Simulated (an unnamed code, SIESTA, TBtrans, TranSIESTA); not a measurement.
## Green-function transport: 2 layers of Pd in Pt(100), on the host's in-plane sites

Which level of theory is enough for the transmission of 2 layers of Pd in Pt(100), on the host's in-plane sites? The current runs along the third cell vector; the first and last atoms are layers of the leads.

Calculated with SIESTA 5.4.2, TranSIESTA 5.4.2, TBtrans 5.4.2 and the unnamed code; PBE, numerical atomic orbitals (DZP), PseudoDojo norm-conserving files converted to PSML; other levels are named step by step, in the first sound run; inputs show where later runs differ.

In doubt: a PseudoDojo file used here is known to give poor structures and forces (step 3), which bears on pressures, cells, forces and phonons.

## (1) The structure

The cell holds 14 atoms: 12 Pt and 2 Pd. Its edges and angles: a = 2.807 Å, b = 2.807 Å, c = 27.701 Å, α = 90.0°, β = 90.0°, γ = 90.0°. Regions: left electrode layer, 4 atoms (4 Pt); scattering region, 6 atoms (4 Pt and 2 Pd); right electrode layer, 4 atoms (4 Pt). The structure's axis is c.

Coordinates:

```xyz
14
Lattice="2.8072 0.0000 0.0000 0.0000 2.8072 0.0000 0.0000 0.0000 27.7007" Properties=species:S:1:pos:R:3 pbc="T T T"
Pt    0.0000    0.0000    0.9925
Pt    1.4036    1.4036    2.9775
Pt    0.0000    0.0000    4.9625
Pt    1.4036    1.4036    6.9475
Pt    0.0000    0.0000    8.9325
Pt    1.4036    1.4036   10.9175
Pd    0.0000    0.0000   12.8802
Pd    1.4036    1.4036   14.8205
Pt    0.0000    0.0000   16.7832
Pt    1.4036    1.4036   18.7682
Pt    0.0000    0.0000   20.7532
Pt    1.4036    1.4036   22.7382
Pt    0.0000    0.0000   24.7232
Pt    1.4036    1.4036   26.7082
```

## (2) Bulk run of the lead

The half-infinite leads enter through self-energies, which come from the Hamiltonian of one bulk principal layer. This run also gives the lead's Fermi level, to which the junction is matched.

Contents of ELEC.fdf:

```
SystemLabel ELEC
NumberOfAtoms 4
NumberOfSpecies 2
%block ChemicalSpeciesLabel
  1 78 Pt
  2 46 Pd
%endblock ChemicalSpeciesLabel
LatticeConstant 1.0 Ang
%block LatticeVectors
  2.807214 0.000000 0.000000
  0.000000 2.807214 0.000000
  0.000000 0.000000 7.940000
%endblock LatticeVectors
AtomicCoordinatesFormat Ang
%block AtomicCoordinatesAndAtomicSpecies
  0.000000 0.000000 0.992500 1
  1.403607 1.403607 2.977500 1
  0.000000 0.000000 4.962500 1
  1.403607 1.403607 6.947500 1
%endblock AtomicCoordinatesAndAtomicSpecies
XC.Functional GGA
XC.Authors PBE
PAO.BasisSize DZP
PAO.EnergyShift 0.01 Ry
PAO.SplitNorm 0.15
Mesh.Cutoff 300 Ry
ElectronicTemperature 300 K
Spin non-polarized
MaxSCFIterations 200
SCF.MustConverge true
SCF.DM.Tolerance 0.0001
SCF.H.Tolerance 0.001 eV
SCF.Mixer.Method Pulay
SCF.Mixer.Weight 0.05
SCF.Mixer.History 10
WriteMullikenPop 1
%block kgrid.MonkhorstPack
  10 0 0 0.0
  0 10 0 0.0
  0 0 12 0.0
%endblock kgrid.MonkhorstPack
Diag.ParallelOverK true
TS.HS.Save true
TS.DE.Save true
```

Command:

```bash
> OMP_NUM_THREADS=1 mpirun -n 4 siesta ELEC.fdf > dzp.lead.out
```

Output:

```text
[set-up: chosen lines alone; mixer, timer, moment and ruler lines and repeats of a warning are left out throughout]
                           *  WELCOME TO SIESTA  *
reinit: Reading from file ELEC.fdf
reinit: System Label: ELEC
Semicore shell(s) with  8 electrons included in the valence for Pt
Semicore shell(s) with  8 electrons included in the valence for Pd
%block PAO.Basis                 # Define Basis set
# WARNING: This information might be incomplete!
Pt                    5                    # Species label, number of l-shells
 n=5   0   1                         # n, l, Nzeta
   2.496
   1.000
 n=6   0   2                         # n, l, Nzeta
   6.393      4.658
   1.000      1.000
 n=5   1   1                         # n, l, Nzeta
   2.949
   1.000
 n=6   1   1                         # n, l, Nzeta
   6.393
   1.000
 n=5   2   2                         # n, l, Nzeta
   4.859      3.270
   1.000      1.000
Pd                    5                    # Species label, number of l-shells
 n=4   0   1                         # n, l, Nzeta
   2.568
   1.000
 n=5   0   2                         # n, l, Nzeta
   7.504      5.540
   1.000      1.000
 n=4   1   1                         # n, l, Nzeta
   2.914
   1.000
 n=5   1   1                         # n, l, Nzeta
   7.504
   1.000
 n=4   2   2                         # n, l, Nzeta
   4.908      3.224
   1.000      1.000
%endblock PAO.Basis
siesta: System type = bulk
initatomlists: Number of atoms, orbitals, and projectors:      4    76   128
redata: Spin configuration                          = none
redata: Mesh Cutoff                                 =   300.0000 Ry
redata: Max. number of SCF Iter                     =      200
Total number of electrons:    72.000000
siesta: k-grid: Number of k-points = 660
Attempting to read DM from file... Failed...
InitMesh: MESH = 30 x 30 x 90 = 81000
InitMesh: Mesh cutoff (required, used) =   300.000   315.641 Ry
[...]
iscf     Eharris(eV)        E_KS(eV)     FreeEng(eV)     dDmax    Ef(eV) dHmax(eV)
   scf:    1   -14185.444964   -14201.009646   -14201.024335  1.023516  0.443747  9.494283
   scf:    2   -14204.487270   -14202.774156   -14202.789036  0.077497  0.191435  8.511179
   scf:    3   -14213.136028   -14209.918439   -14209.934255  0.586741 -2.035265  0.084728
   scf:    4   -14209.923016   -14209.921900   -14209.937530  0.010977 -1.990845  0.110233
   scf:    5   -14209.922777   -14209.922405   -14209.938097  0.010422 -2.058619  0.013811
   scf:    6   -14209.922431   -14209.922437   -14209.938103  0.002106 -2.047892  0.018491
   scf:    7   -14209.922445   -14209.922442   -14209.938117  0.000867 -2.054437  0.007057
mix: Pulay -- inversion failed, > SVD [rank/size] 3 / 6
   scf:    8   -14209.922436   -14209.922440   -14209.938121  0.000492 -2.056850  0.000624
   scf:    9   -14209.922440   -14209.922440   -14209.938121  0.000022 -2.056708  0.000338
SCF Convergence by DM+H criterion
max |DM_out - DM_in|         :     0.0000220764
max |H_out - H_in|      (eV) :     0.0003380366
SCF cycle converged after 9 iterations
[...]
siesta: E_KS(eV) =           -14209.9224
[...]
Max    0.003347    constrained
[...]
siesta: Final energy (eV):
siesta:  Band Struct. =   -2335.916984
siesta:       Kinetic =    4050.746366
siesta:       Hartree =    2127.652995
siesta:         Edftu =       0.000000
siesta:       Eso     =       0.000000
siesta:    Ext. field =       0.000000
siesta:         Exch. =   -2427.995053
siesta:         Corr. =    -156.971126
siesta:     Bulk bias =       0.000000
siesta:   Exch.-corr. =   -2584.966179
siesta:  Ion-electron =   -8788.997827
siesta:       Ion-ion =   -9014.357795
siesta:       Ekinion =       0.000000
siesta: D3 dispersion =       0.000000
siesta:         Total =  -14209.922440
siesta:         Fermi =      -2.056708
[...]
WARNING: BASIS_ENTHALPY and BASIS_HARRIS_ENTHALPY files are deprecated. They will be removed in future releases.
[...]
Mulliken Atomic Populations:
Atom #   charge [q] valence [e]  Species
     1     0.000000   18.000000  Pt
     2     0.000000   18.000000  Pt
     3    -0.000000   18.000000  Pt
     4    -0.000000   18.000000  Pt
--------------------
 Total    -0.000000
[...]
Job completed
Job completed
```

Elapsed: 12 s, on 4 MPI ranks of Arm Neoverse V1, shared host; peak memory 0.69 GiB.

This step gave:

- free energy: -14209.9381 eV
- Fermi energy: -2.057 eV
- orbitals: 76
- largest coupling past the next principal layer: 0 eV

SIESTA lists orbital radii in bohr. The longest on the lead's atoms, 6.39 bohr, is 3.38 Å, so two such orbitals overlap up to 6.77 Å; the nearest atoms of layers two apart are 10.12 Å apart. The projectors of the pseudopotentials let the Hamiltonian reach a little farther than the overlap.

A principal layer may touch only the next one. The stored Hamiltonian has no element past the next layer.

## (3) Self-consistent junction, 0 V, case PBE, DZP

This step: PBE, numerical atomic orbitals (DZP), PseudoDojo norm-conserving files converted to PSML; open system by non-equilibrium Green functions (TranSIESTA 5.4.2).

The scattering region is made self-consistent with the leads attached; the density comes from a contour in the complex plane, and the charge is free to flow in or out.

Contents of DEV.fdf:

```
SystemLabel DEV
NumberOfAtoms 14
NumberOfSpecies 2
%block ChemicalSpeciesLabel
  1 78 Pt
  2 46 Pd
%endblock ChemicalSpeciesLabel
LatticeConstant 1.0 Ang
%block LatticeVectors
  2.807214 0.000000 0.000000
  0.000000 2.807214 0.000000
  0.000000 0.000000 27.700678
%endblock LatticeVectors
AtomicCoordinatesFormat Ang
%block AtomicCoordinatesAndAtomicSpecies
  0.000000 0.000000 0.992500 1
  1.403607 1.403607 2.977500 1
  0.000000 0.000000 4.962500 1
  1.403607 1.403607 6.947500 1
  0.000000 0.000000 8.932500 1
  1.403607 1.403607 10.917500 1
  0.000000 0.000000 12.880170 2
  1.403607 1.403607 14.820509 2
  0.000000 0.000000 16.783178 1
  1.403607 1.403607 18.768178 1
  0.000000 0.000000 20.753178 1
  1.403607 1.403607 22.738178 1
  0.000000 0.000000 24.723178 1
  1.403607 1.403607 26.708178 1
%endblock AtomicCoordinatesAndAtomicSpecies
XC.Functional GGA
XC.Authors PBE
PAO.BasisSize DZP
PAO.EnergyShift 0.01 Ry
PAO.SplitNorm 0.15
Mesh.Cutoff 300 Ry
ElectronicTemperature 300 K
Spin non-polarized
MaxSCFIterations 200
SCF.MustConverge true
SCF.DM.Tolerance 0.002
SCF.H.Tolerance 0.03 eV
TS.SCF.DM.Tolerance 0.0001
TS.SCF.H.Tolerance 2.205e-04 Ry
SCF.Mixer.Method Pulay
SCF.Mixer.Weight 0.05
SCF.Mixer.History 10
WriteMullikenPop 1
%block kgrid.MonkhorstPack
  10 0 0 0.0
  0 10 0 0.0
  0 0 2 0.0
%endblock kgrid.MonkhorstPack
%block TS.Elecs
  Left
  Right
%endblock TS.Elecs
%block TS.Elec.Left
  HS ELEC.TSHS
  DM-init bulk
  chemical-potential Left
  semi-inf-direction -A3
  electrode-position 1
  bulk true
  Eta 0.0001 eV
  Out-of-core true
  tbt.Out-of-core false
%endblock TS.Elec.Left
%block TS.Elec.Right
  HS ELEC.TSHS
  DM-init bulk
  chemical-potential Right
  semi-inf-direction +A3
  electrode-position end -1
  bulk true
  Eta 0.0001 eV
  Out-of-core true
  tbt.Out-of-core false
%endblock TS.Elec.Right
%block TS.ChemPots
  Left
  Right
%endblock TS.ChemPots
%block TS.ChemPot.Left
  mu V/2
  contour.eq
    begin
      C-Left
      T-Left
    end
%endblock TS.ChemPot.Left
%block TS.Contour.C-Left
  part circle
  from -120.0 eV + V/2 to -10 kT + V/2
  points 40
  method g-legendre
%endblock TS.Contour.C-Left
%block TS.Contour.T-Left
  part tail
  from prev to inf
  points 10
  method g-fermi
%endblock TS.Contour.T-Left
%block TS.ChemPot.Right
  mu -V/2
  contour.eq
    begin
      C-Right
      T-Right
    end
%endblock TS.ChemPot.Right
%block TS.Contour.C-Right
  part circle
  from -120.0 eV - V/2 to -10 kT - V/2
  points 40
  method g-legendre
%endblock TS.Contour.C-Right
%block TS.Contour.T-Right
  part tail
  from prev to inf
  points 10
  method g-fermi
%endblock TS.Contour.T-Right
TS.Elecs.Neglect.Principal true
TS.Contours.Eq.Pole 2.5 eV
%block TS.Contours.nEq
  neq
%endblock TS.Contours.nEq
%block TS.Contour.nEq.neq
  part line
  from -|V|/2 - 5 kT to |V|/2 + 5 kT
  delta 0.02 eV
  method mid-rule
%endblock TS.Contour.nEq.neq
Diag.ParallelOverK true
SaveElectrostaticPotential true
DM.UseSaveDM true
SolutionMethod transiesta
TS.Voltage 0 eV
TS.SCF.dQ.Converge false
TS.Contours.nEq.Eta 0.005 eV
```

Command:

```bash
> OMP_NUM_THREADS=1 mpirun -n 4 siesta DEV.fdf > dzp.scf0.out
```

Output:

```text
[set-up: chosen lines alone; mixer, timer, moment and ruler lines and repeats of a warning are left out throughout]
                           *  WELCOME TO SIESTA  *
reinit: Reading from file DEV.fdf
reinit: System Label: DEV
Semicore shell(s) with  8 electrons included in the valence for Pt
Semicore shell(s) with  8 electrons included in the valence for Pd
# WARNING: This information might be incomplete!
siesta: System type = bulk
initatomlists: Number of atoms, orbitals, and projectors:     14   266   420
redata: Spin configuration                          = none
redata: Mesh Cutoff                                 =   300.0000 Ry
redata: Max. number of SCF Iter                     =      200
Total number of electrons:   252.000000
siesta: k-grid: Number of k-points = 116
Electrode: Left has very few k-points in the semi-infinite direction, at least 20 is recommended.
ts: Voltage                                         =    0.0000 Volts
ts: Electronic temperature                          =  300.000000 K
ts: Solution method                                 =    BTD
ts:           >> Electrodes <<
ts: >> Left
ts:   Semi-infinite direction for electrode         = negative wrt. E3
ts:   Chemical shift                                =    0.000000 eV
ts:   Electronic temperature                        =  300.000000 K
ts:   Bulk H, S in electrode region                 =    T
ts: >> Right
ts:   Semi-infinite direction for electrode         = positive wrt. E3
ts:   Chemical shift                                =    0.000000 eV
ts:   Electronic temperature                        =  300.000000 K
ts:   Bulk H, S in electrode region                 =    T
ts:            >> Residual contour <<
ts:    Number of poles                              =   16
ts:          >> Equilibrium contour <<
 Left principal cell is perfect!
 Right principal cell is perfect!
Attempting to read DM, EDM from TSDE file... Failed...
Attempting to read DM from file... Failed...
transiesta: Initialization run using siesta
InitMesh: MESH = 30 x 30 x 300 = 270000
InitMesh: Mesh cutoff (required, used) =   300.000   315.641 Ry
[...]
iscf     Eharris(eV)        E_KS(eV)     FreeEng(eV)     dDmax    Ef(eV) dHmax(eV)
   scf:    1   -48472.691295   -49495.954201   -49496.002655  1.003393  0.261393331.405412
   scf:    2    -1204.948074   -35368.858558   -35368.895938 10.298742  9.223117**********
   scf:    3   -52468.921046   -49722.157348   -49722.197121 10.360284  0.289138230.946636
   scf:    4   -47633.953335   -48846.004600   -48846.025127  0.497799  2.261173456.408683
   scf:    5   -50286.082242   -49757.975036   -49758.006243  0.441436  0.516783189.365615
   scf:    6   -38957.954739   -46398.856801   -46398.889841  2.298797 -2.281024688.777586
   scf:    7   -50006.986428   -48712.381506   -48712.410993  1.467608 -2.344867184.692185
   scf:    8   -46606.729812   -48239.867083   -48239.891216  0.565565 -3.377078511.164893
   scf:    9   -48753.068455   -48529.215816   -48529.232825  0.649693 -3.385505491.414437
   scf:   10   -47558.849471   -48077.578082   -48077.610129  0.152649 -3.573048601.163628
   scf:   11   -27167.811192   -43332.092834   -43332.103586  1.465577 -0.240668**********
   scf:   12   -50261.246023   -48815.102217   -48815.133435  1.401752  1.288175523.725628
[... 68 further cycles ...]
ts-scf:   18   -59820.977897   -59817.774577   -59817.774577  0.031249 -2.741369  0.540241
ts-q:         D        E1        C1        E2        C2         dQ
ts-q:   107.306    71.307     0.694    71.307     0.694  0.149E-02
ts-scf:   19   -59817.167832   -59817.474415   -59817.474415  0.003847 -2.741369  0.030904
ts-q:   107.301    71.307     0.690    71.307     0.691 -0.110E-01
ts-scf:   20   -59817.105476   -59817.292394   -59817.292394  0.002235 -2.741369  0.280847
ts-q:   107.305    71.307     0.693    71.307     0.693 -0.112E-02
ts-scf:   21   -59817.577924   -59817.434357   -59817.434357  0.001735 -2.741369  0.034556
ts-q:   107.306    71.307     0.694    71.307     0.694  0.107E-02
ts-scf:   22   -59817.493240   -59817.463604   -59817.463604  0.000432 -2.741369  0.019647
ts-q:   107.306    71.307     0.694    71.307     0.694  0.126E-02
ts-scf:   23   -59817.465302   -59817.464436   -59817.464436  0.000074 -2.741369  0.024812
ts-q:   107.306    71.307     0.693    71.307     0.693  0.154E-03
ts-scf:   24   -59817.430035   -59817.447348   -59817.447348  0.000164 -2.741369  0.003802
ts-q:   107.306    71.307     0.693    71.307     0.693 -0.724E-03
ts-scf:   25   -59817.427762   -59817.437648   -59817.437648  0.000134 -2.741369  0.026560
ts-q:   107.306    71.307     0.694    71.307     0.693  0.353E-03
ts-scf:   26   -59817.474973   -59817.456209   -59817.456209  0.000190 -2.741369  0.002180
ts-q:   107.306    71.307     0.693    71.307     0.693 -0.258E-03
ts-scf:   27   -59817.443038   -59817.449686   -59817.449686  0.000121 -2.741369  0.014729
ts-q:   107.306    71.307     0.694    71.307     0.694  0.300E-03
ts-scf:   28   -59817.467060   -59817.458319   -59817.458319  0.000101 -2.741369  0.000625
ts-q:   107.306    71.307     0.694    71.307     0.694  0.324E-03
ts-scf:   29   -59817.459387   -59817.458851   -59817.458851  0.000007 -2.741369  0.000508
SCF Convergence by DM+H criterion
max |DM_out - DM_in|         :     0.0000068564
max |H_out - H_in|      (eV) :     0.0005077077
     Q(TS) - Q(dev)          :     0.0003240010
SCF cycle converged after 29 iterations
[...]
siesta: E_KS(eV) =           -50001.5953
[...]
Max    0.179786    constrained
[...]
Max    0.100068    constrained
[...]
transiesta: Charge distribution, target =    252.00000
Total charge                  [Q]  :    252.00032
Device                        [D]  :    107.30593
Left                          [E1] :    71.30736
Left                 / device [C1] :     0.69351
Right                         [E2] :    71.30736
Right                / device [C2] :     0.69352
Other                         [O]  :      0.69264
Excess charge                [dQ]  :  3.24001E-04
[...]
siesta: Final energy (eV):
siesta:  Band Struct. =   -8236.905707
siesta:       Kinetic =   14620.353464
siesta:       Hartree =    7785.045702
siesta:         Edftu =       0.000000
siesta:       Eso     =       0.000000
siesta:    Ext. field =       0.000000
siesta:         Exch. =   -8369.094667
siesta:         Corr. =    -536.153392
siesta:     Bulk bias =       0.000000
siesta:   Exch.-corr. =   -8905.248059
siesta:  Ion-electron =  -31917.409841
siesta:       Ion-ion =  -31584.336524
siesta:       Ekinion =       0.000000
siesta: D3 dispersion =       0.000000
siesta:         Total =  -50001.595259
ts:         E-dN  =       0.000000
ts:     Band Stru =   -3469.108762
ts:       Kinetic =    6527.944984
ts:      Ion-elec =  -33640.864953
ts:         Total =  -59817.458851
siesta:         Fermi =      -2.741369
siesta: Atomic forces (eV/Ang):
siesta:      1   -0.000000    0.000000   -0.001336
siesta:      2    0.000000   -0.000000    0.002468
siesta:      3   -0.000000    0.000000    0.039097
siesta:      4   -0.000000    0.000000    0.179755
siesta:      5    0.000000   -0.000000   -0.060037
siesta:      6   -0.000000   -0.000000    0.033181
siesta:      7    0.000000    0.000000   -0.100068
siesta:      8    0.000000    0.000000    0.100057
siesta:      9   -0.000000   -0.000000   -0.033142
siesta:     10    0.000000   -0.000000    0.060096
siesta:     11   -0.000000    0.000000   -0.179786
siesta:     12   -0.000000    0.000000   -0.039102
siesta:     13    0.000000   -0.000000   -0.002494
siesta:     14    0.000000   -0.000000    0.001310
siesta: ----------------------------------------
siesta:    Tot   -0.000000    0.000000    0.000001
[...]
WARNING: BASIS_ENTHALPY and BASIS_HARRIS_ENTHALPY files are deprecated. They will be removed in future releases.
[...]
Mulliken Atomic Populations:
Atom #   charge [q] valence [e]  Species
     1     0.000000   18.000000  Pt
     2    -0.000000   18.000000  Pt
     3    -0.000059   18.000059  Pt
     4    -0.000378   18.000378  Pt
     5    -0.028053   18.028053  Pt
     6     0.150650   17.849350  Pt
     7    -0.122320   18.122320  Pd
     8    -0.122320   18.122320  Pd
     9     0.150651   17.849349  Pt
    10    -0.028057   18.028057  Pt
    11    -0.000380   18.000380  Pt
    12    -0.000059   18.000059  Pt
    13    -0.000000   18.000000  Pt
    14    -0.000000   18.000000  Pt
--------------------
 Total    -0.000324
[...]
Job completed
Job completed
```

Elapsed: 6.2 min, on 4 MPI ranks; peak memory 0.91 GiB.

This step gave:

```yaml
orbitals: 266
excess_charge_of_the_open_region: 3.24e-4 e
```

The open region is not held to a fixed charge; it ends 3.2e-4 electron over neutrality, which is small.

[end of part 1 of 4]

[Logs are printed without paths, hosts, clocks, repeated set-up lines and the standing remarks that a program may print on its own settings, such as how far it seeks lower states.]

[Hosts, paths, dates, database ids (printed as entryN), source tags and the programs' standing remarks are cut or masked in the printed files.]

[The hand estimate by Mott's formula is printed only where it lies within 25 % of the full integral.]
